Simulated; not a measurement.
**AlMoPt in the AlB2 type: electron–phonon coupling and resistivity**

The plan: relax AlMoPt in the AlB2 type, check its phonons, and, if the lattice is stable, compute its Eliashberg function and ρ(T).

Program: an electronic-structure code. Level of theory: DFT PBEsol, scalar-relativistic, plane waves, PAW; PAW set soft_1. Results are calculated unless marked as measured.

Most raw output is cut from this account.

The structure was built from a prototype and need not be the compound's stable phase.

## (1) The starting structure

Symmetry: P-6m2, No. 187, hexagonal system. The conventional cell has a = 3.733 Å, b = 3.733 Å, c = 3.919 Å, α = 90.00°, β = 90.00°, γ = 120.00°. Mo has 6 Al at 2.91 Å and 6 Pt at 2.91 Å nearest. Al has 3 Pt at 2.16 Å and 6 Mo at 2.91 Å nearest. Nearest to Pt lie 3 Al at 2.16 Å and 6 Mo at 2.91 Å. Farther neighbours are not listed.

## (2) Rough relaxation

The start is far from rest, so a relaxation with loose thresholds does the first part.

File input.yaml:

```yaml
crystal:
  lattice:
    - [3.73276, 0.0, 0.0]
    - [-1.86638, 3.23267, 0.0]
    - [0.0, 0.0, 3.9194]
  atoms:
    - { symbol: Mo, position: [0.0, 0.0, 0.0] }
    - { symbol: Al, position: [0.33333333, 0.66666667, 0.5] }
    - { symbol: Pt, position: [0.66666667, 0.33333333, 0.5] }
kpoints:
  mp_grid: { grid: [6, 6, 6] }
hamiltonian:
  xc: pbesol
  pseudopotentials: { kind: paw, paw: { folder: soft_1 }, xc_functional: pbe }
scf:
  occupations: { method: gaussian, width: 0.1 }
output:
  forces: true
  stress: true
  eigenvalues: true
relax:
  adjacent_minimum: "off"
  f_tol: 0.05
  max_steps: 80
  cell: { stress_tol: 0.5 }
```

Run with:

```
$ dft run input.yaml --threads 4 --pin off --max-ram 12288MiB --backend cpu --events-out ev --progress --plain --runs-dir out
```

Wall time 9.6 s (4 threads of Arm Neoverse V2, shared host); peak memory 0.38 GiB.

Relaxation path:

```
step  energy less that of the first step (eV)  largest force component (eV/Å)  pressure (GPa)  volume (Å³)
   1                                   0.0000                          0.0000           16.86        47.29
   2                                  -0.7972                          0.0000            2.45        49.05
   3                                  -1.1935                          0.0000            1.42        48.19
   4                                  -1.5540                          0.0000            0.57        47.27
   5                                  -1.8670                          0.0000            1.57        46.07
   6                                  -2.1831                          0.0000            2.18        44.95
   7                                  -2.4325                          0.0000            3.00        43.84
   8                                  -2.4539                          0.0000            1.63        43.96
   9                                  -2.4557                          0.0000           -0.11        44.29
 10*                                  -2.4776                          0.0000            0.79        44.29
  11                                  -2.4782                          0.0000            0.13        44.41
 12*                                  -2.4782                          0.0000            0.13        44.41
```

Relaxation steps marked * repeat the geometry before them on a plane-wave basis chosen anew for their cell, so energy and pressure can jump there.

Forces are held to the 12 operations that the run works with; a distortion that breaks them can't arise in this run.

```
     cell as run  before  after   change
           a (Å)   3.733  4.328  +15.9 %
           b (Å)   3.733  4.328  +15.9 %
           c (Å)   3.919  2.738  -30.1 %
volume (Å³/atom)   15.76  14.80   -6.1 %
```

Final coordinates:

```xyz
3
Lattice="4.3279 0.0000 0.0000 -2.1640 3.7481 0.0000 0.0000 0.0000 2.7377" Properties=species:S:1:pos:R:3 pbc="T T T"
Mo    0.0000    0.0000    0.0000
Al    0.0000    2.4987    1.3689
Pt    2.1640    1.2494    1.3689
```

This step gave:

```yaml
pressure: 0.1330 GPa
volume_per_atom: 14.80 Å³/atom
metallic_on_mesh: yes
gap_on_the_k_mesh: 0 eV
```

The largest force is now zero by symmetry and the largest stress component 0.23 GPa.

## (3) Relaxation

The structure is brought to rest under this functional.

input.yaml, the sections that differ from step 2:

```yaml
crystal:
  lattice:
    - [4.3279045547, 0.0, 0.0]
    - [-2.1639522773, 3.7480752895, 0.0]
    - [0.0, 0.0, 2.7377310078]
  atoms:
    - { symbol: Mo, position: [0.0, 0.0, 0.0] }
    - { symbol: Al, position: [0.3333333333, 0.6666666667, 0.5] }
    - { symbol: Pt, position: [0.6666666667, 0.3333333333, 0.5] }
kpoints:
  mp_grid: { grid: [9, 9, 10] }
relax:
  adjacent_minimum: "off"
  f_tol: 0.005
  max_steps: 80
  cell: { stress_tol: 0.05 }
# hamiltonian, scf, output: as in step 2
```

Run time: 7.8 s. Hardware: 4 threads; peak memory 0.44 GiB.

Little changed from the start: no atom moved by 0.005 Å and no cell edge by 0.1 %.

Numbers from this step:

| Quantity | Value |
| --- | --- |
| pressure | -0.004251 GPa |
| volume per atom | 14.81 Å³/atom |

The largest force is now zero by symmetry and the largest stress component 0.0058 GPa.

## (4) Tight relaxation

No force is left; the cell is relaxed once more with another smearing and tight thresholds.

input.yaml, the sections that differ from step 3:

```yaml
crystal:
  lattice:
    - [4.3304856135, 0.0, 0.0]
    - [-2.1652428067, 3.750310552, 0.0]
    - [0.0, 0.0, 2.735984754]
  atoms:
    - { symbol: Mo, position: [0.0, 0.0, 0.0] }
    - { symbol: Al, position: [0.3333333333, 0.6666666667, 0.5] }
    - { symbol: Pt, position: [0.6666666667, 0.3333333333, 0.5] }
kpoints:
  mp_grid: { grid: [9, 9, 9] }
scf:
  occupations: { method: methfessel_paxton, width: 0.2 }
relax:
  adjacent_minimum: "off"
  f_tol: 0.001
  max_steps: 60
  cell: { stress_tol: 0.01 }
# hamiltonian, output: as in step 3
```

It took 8 s on 4 threads; peak memory 0.43 GiB.

Relaxation path:

```
step  energy less that of the first step (eV)  largest force component (eV/Å)  pressure (GPa)  volume (Å³)
   1                                   0.0000                          0.0000           -0.22        44.43
   2                                  -0.0003                          0.0000            0.50        44.28
   3                                  -0.0006                          0.0000           -0.16        44.41
   4                                  -0.0006                          0.0000            0.02        44.38
   5                                  -0.0006                          0.0000            0.00        44.38
   6                                  -0.0006                          0.0000            0.00        44.38
```

The log counts 1 steps on a newly chosen plane-wave basis, not all of them marked here; energy and pressure can jump at such steps.

```
conventional cell, symmetrised  before  after  change
                         a (Å)   4.330  4.335  +0.1 %
                         b (Å)   4.330  4.335  +0.1 %
                         c (Å)   2.736  2.727  -0.3 %
              volume (Å³/atom)   14.81  14.79  -0.1 %
```

The relaxed structure:

```cif
data_structure
_symmetry_space_group_name_H-M 'P 1'
_symmetry_Int_Tables_number 1
_cell_length_a 4.3349
_cell_length_b 4.3349
_cell_length_c 2.7274
_cell_angle_alpha 90.000
_cell_angle_beta 90.000
_cell_angle_gamma 120.000
_cell_volume 44.38
loop_
_atom_site_label
_atom_site_type_symbol
_atom_site_fract_x
_atom_site_fract_y
_atom_site_fract_z
_atom_site_occupancy
Mo1 Mo 0.00000 0.00000 0.00000 1
Al2 Al 0.33333 0.66667 0.50000 1
Pt3 Pt 0.66667 0.33333 0.50000 1
```

This step gave:

```yaml
pressure: 6.87e-4 GPa
volume_per_atom: 14.79 Å³/atom
```

The largest force is now zero by symmetry and the largest stress component 9.9e-4 GPa, small enough for phonons.

## (5) Phonons by linear response: q 2×2×2, k 4×4×6

Couplings are defined for a stable lattice alone, so phonons come first.

File input.yaml:

```yaml
crystal:
  lattice:
    - [4.3348675362, 0.0, 0.0]
    - [-2.1674337681, 3.7541054084, 0.0]
    - [0.0, 0.0, 2.7273695958]
  atoms:
    - { symbol: Mo, position: [0.0, 0.0, 0.0] }
    - { symbol: Al, position: [0.3333333333, 0.6666666667, 0.5] }
    - { symbol: Pt, position: [0.6666666667, 0.3333333333, 0.5] }
kpoints:
  mp_grid: { grid: [4, 4, 6] }
hamiltonian:
  xc: pbesol
  pseudopotentials: { kind: paw, paw: { folder: soft_1 }, xc_functional: pbe }
scf:
  occupations: { method: methfessel_paxton, width: 0.2 }
output:
  eigenvalues: true
phonons:
  method: dfpt
  qmesh: [2, 2, 2]
  temperatures: { t_max: 1000, t_step: 50 }
  qpath:
    path:
      - [[0.0, 0.0, 0.0], [0.5, 0.0, 0.0], [0.33333333, 0.33333333, 0.0], [0.0, 0.0, 0.0], [0.0, 0.0, 0.5], [0.5, 0.0, 0.5], [0.33333333, 0.33333333, 0.5], [0.0, 0.0, 0.5]]
      - [[0.5, 0.0, 0.5], [0.5, 0.0, 0.0]]
      - [[0.33333333, 0.33333333, 0.5], [0.33333333, 0.33333333, 0.0]]
    npoints: 10
```

It took 20 s on 4 threads; peak memory 0.49 GiB; 74 s of CPU time.

This step gave:

```
zero point energy                                                              : 0.1111 eV/cell
share of imaginary modes in the plain interpolation between solved wavevectors : 0
highest frequency, solved or plainly interpolated                              : 363.7 cm⁻¹
Debye temperature (second moment)                                              : 411 K
```

Solved on the 2×2×2 mesh alone; all other wavevectors are interpolated. Phonon branches along the path, in cm⁻¹:

```
    point  branch 1  branch 2  branch 3  branch 4  branch 5  branch 6  branch 7  branch 8  branch 9
        Γ         0         0         0       106       173       173       188       364       364
  halfway        48        51       102       112       157       167       178       360       360
        M        73        74       121       127       138       160       175       356       358
  halfway        78        79       112       130       141       156       178       355       358
        K        81        82       110       138       139       147       182       354       358
  halfway        56        58       109       114       155       166       175       358       360
        Γ         0         0         0       106       173       173       188       364       364
  halfway        86        86       130       164       188       188       256       357       357
        A       117       117       183       186       206       206       323       350       350
  halfway       111       114       181       182       190       207       319       349       350
        L       105       125       171       173       175       208       316       347       349
  halfway       105       131       166       172       180       203       316       340       355
        H       106       142       157       170       188       195       315       337       357
  halfway       110       116       180       180       189       205       318       346       352
        A       117       117       183       186       206       206       323       350       350
jump to L       105       125       171       173       175       208       316       347       349
  halfway        93       121       137       155       155       192       247       353       353
        M        73        74       121       127       138       160       175       356       358
jump to H       106       142       157       170       188       195       315       337       357
  halfway        94       127       135       148       167       184       246       347       358
        K        81        82       110       138       139       147       182       354       358
```

Lowest modes at the softest wavevector of the mesh. Modes at q = (0.500, 0.000, 0.000), with each element's share of the kinetic energy:

```
mode  frequency (cm⁻¹)  Mo %  Al %  Pt %
   1              73.1     9     2    89
   2              73.9    19     3    77
   3             121.0     5     3    92
   4             127.2    51    39    10
   5             137.7    77     9    14
   6             160.1    40    59     1
```

Displacements in mode 1 (73.1 cm⁻¹), the largest set to 1, in the home cell:
```
Mo1  0.00  0.00  0.45
Al2  0.00  0.00  0.42
Pt3  0.00  0.00 -1.00
```

Displacements in mode 6 (160.1 cm⁻¹), the largest set to 1, in the home cell:
```
Mo1  0.00  0.00 -0.44
Al2  0.00  0.00  1.00
Pt3  0.00  0.00 -0.04
```

Among the solved wavevectors the lowest mode, translations apart, is 73.1 cm⁻¹, so these are real on this k mesh.

## (6) Resistivity: q 2×2×2, k 4×4×6, scattering 8×8×12

The cheapest meshes give a first estimate and the cost of a run.

input.yaml: that of step 5 with these lines changed.

```diff
@@ -28 +28,6 @@
     npoints: 10
+  electrical_resistivity:
+    mesh: [8, 8, 12]
+    temperatures: [20.0, 50.0, 77.0, 100.0, 150.0, 200.0, 300.0, 400.0, 600.0, 800.0]
+  superconductivity: { mesh: [8, 8, 12], eliashberg_equations: false }
+  electron_occupations: "off"
```

Elapsed: 45 s, on 4 threads; peak memory 0.65 GiB; 2.8 min of CPU time.

Numbers from this step:

- resistivity at 300 K: 26.76 μΩ cm, mean of the axes
- coupling constant λ: 0.4691
- density of states at the Fermi level: 1.499 states/eV a spin and cell
- log mean phonon energy ħω_log: 17.89 meV
- transport coupling constant λ_tr: 0.5769, 0.5769, 0.5212 (xx, yy, zz)
- Drude plasma energy: 4.687, 4.687, 5.102 eV (xx, yy, zz)
- resistivity times mean free path: 9.787, 9.787, 7.445 × 10⁻¹⁶ Ω m² (xx, yy, zz)
- second-moment phonon energy ħω₂: 21.45 meV

The Eliashberg function α²F has structure finer than the step of the table below, so its rows give means over 1 meV, whole bins alone (the curve runs from 0.176 to 44.9 meV). Peaks (meV: height): α²F 14.3: 0.295, 22.0: 0.518, 25.2: 0.380, 38.9: 0.108, 44.2: 0.483; α²F tr 14.3: 0.303, 22.0: 0.660, 25.2: 0.387, 38.9: 0.108, 44.2: 0.504.

The Eliashberg function α²F by phonon energy; means over each step:

```
phonon energy (meV)      α²F   α²F tr
                  1        0        0
                  2   9.5e-5   3.9e-5
                  3   5.3e-4   2.6e-4
                  4  0.00204  0.00106
                  5  0.00465  0.00277
                  6  0.00923  0.00664
                  7   0.0173   0.0144
                  8   0.0322   0.0304
                  9   0.0712   0.0744
                 10    0.107    0.134
                 11   0.0819    0.125
                 12   0.0925    0.136
                 13    0.179    0.182
                 14    0.234    0.236
                 15    0.200    0.236
                 16    0.128    0.141
                 17   0.0956    0.106
                 18    0.156    0.197
                 19    0.176    0.237
                 20    0.226    0.305
                 21    0.405    0.473
                 22    0.486    0.613
                 23    0.327    0.455
                 24    0.222    0.312
                 25    0.320    0.347
                 26   0.0822   0.0774
                 27   0.0135   0.0151
                 28   0.0138   0.0157
                 29   0.0145   0.0167
                 30   0.0152   0.0178
                 31   0.0171   0.0204
                 32   0.0185   0.0225
                 33   0.0194   0.0241
                 34   0.0203   0.0257
                 35   0.0236   0.0305
                 36   0.0323   0.0410
                 37   0.0344   0.0417
                 38   0.0523   0.0599
                 39   0.0798   0.0805
                 40  0.00994  0.00873
                 41        0        0
                 42   0.0187   0.0196
                 43    0.110    0.149
                 44    0.356    0.385
```

Resistivity, by row:

```
T (K)  ρ_xx (μΩ cm)     ρ_yy     ρ_zz  ρ by Ziman's lowest order, mean  ρ by relaxation times, mean  within 2 % of the coarser mesh
   20       0.02834  0.02834  0.02374                           0.0517                      0.02928                              no
   50         1.211    1.211   0.9216                            1.455                         1.11                              no
   77         3.741    3.741    2.877                            3.987                        3.444                              no
  100         6.326    6.326    4.872                            6.456                         5.86                              no
  150         12.16    12.16    9.335                            11.99                        11.33                              no
  200         17.91    17.91    13.72                            17.49                        16.72                              no
  300            29       29    22.29                            28.25                        27.14                              no
  400         39.48    39.48    30.77                            38.75                        37.12                              no
  600         58.61    58.61    47.74                            59.18                        55.84                              no
  800         75.96    75.96    64.72                             79.1                        73.35                              no
```

By its own test the run is not converged in the mesh. λ = 0.469 and 26.8 μΩ cm at 300 K. The run's own test puts 13 % between its two finest meshes on the component of the resistivity at 300 K that moves most, so it is not converged. By the run's own test λ moves by 26 % between its two finest scattering meshes.

## (7) Electron–phonon run: q 3×3×3, k 6×6×9, scattering 8×8×12

The next rung changes the q mesh, which sets the reach of the force constants and couplings; the k mesh of the density and its response; the phonon self-energy between the q points, now taken in.

input.yaml: that of step 6 with these lines changed.

```diff
@@ -10,3 +10,3 @@
 kpoints:
-  mp_grid: { grid: [4, 4, 6] }
+  mp_grid: { grid: [6, 6, 9] }
 hamiltonian:
@@ -20,3 +20,3 @@
   method: dfpt
-  qmesh: [2, 2, 2]
+  qmesh: [3, 3, 3]
   temperatures: { t_max: 1000, t_step: 50 }
@@ -31,3 +31,2 @@
     temperatures: [20.0, 50.0, 77.0, 100.0, 150.0, 200.0, 300.0, 400.0, 600.0, 800.0]
-  superconductivity: { mesh: [8, 8, 12], eliashberg_equations: false }
-  electron_occupations: "off"
+  superconductivity: { mesh: [8, 8, 12] }
```

Wall time 8.6 min (4 threads); peak memory 5.6 GiB.

Numbers from this step:

* zero point energy: 0.1089 eV/cell
* highest frequency, solved or plainly interpolated: 358.7 cm⁻¹
* Debye temperature (second moment): 405 K
* resistivity at 300 K: 32.09 μΩ cm, mean of the axes
* coupling constant λ: 0.5665
* density of states at the Fermi level: 1.53 states/eV a spin and cell
* log mean phonon energy ħω_log: 16.03 meV
* transport coupling constant λ_tr: 0.7268, 0.7268, 0.6224 (xx, yy, zz)
* Drude plasma energy: 4.711, 4.711, 5.158 eV (xx, yy, zz)
* resistivity times mean free path: 9.621, 9.621, 7.389 × 10⁻¹⁶ Ω m² (xx, yy, zz)
* second-moment phonon energy ħω₂: 19.41 meV

Some points of the scattering mesh along the symmetry lines, up to three branches each (those of largest λ), at most 39 rows; the frequencies are those of the scattering step, which can differ from the solved and plainly interpolated ones; single rows converge slowly. Mode couplings:

```
   q1    q2      q3  branch  ħω (meV)     λ_q  half width (meV)
 0.25  0.25       0       1      7.47   0.218            0.0584
 0.25  0.25       0       3     12.88   0.086            0.0686
 0.25  0.25       0       4     14.81   0.158             0.167
    0     0  0.3333       1     11.29   0.155             0.095
    0     0  0.3333       4     19.47   0.168             0.306
    0     0  0.3333       5     19.47   0.168             0.306
0.375     0     0.5       2      13.2   0.159             0.133
0.375     0     0.5       3     18.83   0.172             0.294
0.375     0     0.5       4     20.18   0.113             0.221
  0.5     0     0.5       2     14.25   0.166             0.162
  0.5     0     0.5       3     18.91   0.154             0.265
  0.5     0     0.5       6     23.28   0.116             0.302
  0.5     0       0       1      7.95   0.292            0.0887
  0.5     0       0       2      8.29  0.0975            0.0322
  0.5     0       0       3     13.01   0.213             0.173
```

By its own test the run is not converged in the mesh. λ = 0.567 and 32.1 μΩ cm at 300 K, against 0.469 and 26.8 in the run with q 2×2×2, k 4×4×6, scattering 8×8×12 (+20.8 % and +19.9 %). By the run's own test λ moves by 30 % between its two finest scattering meshes.

(Part 1 of 2 ends here.)

[Logs are printed without paths, hosts, clocks, repeated set-up lines and the standing remarks that a program may print on its own settings, such as how far it seeks lower states.]

[Hosts, paths, dates, database ids (printed as entryN), source tags and the programs' standing remarks are cut or masked in the printed files.]
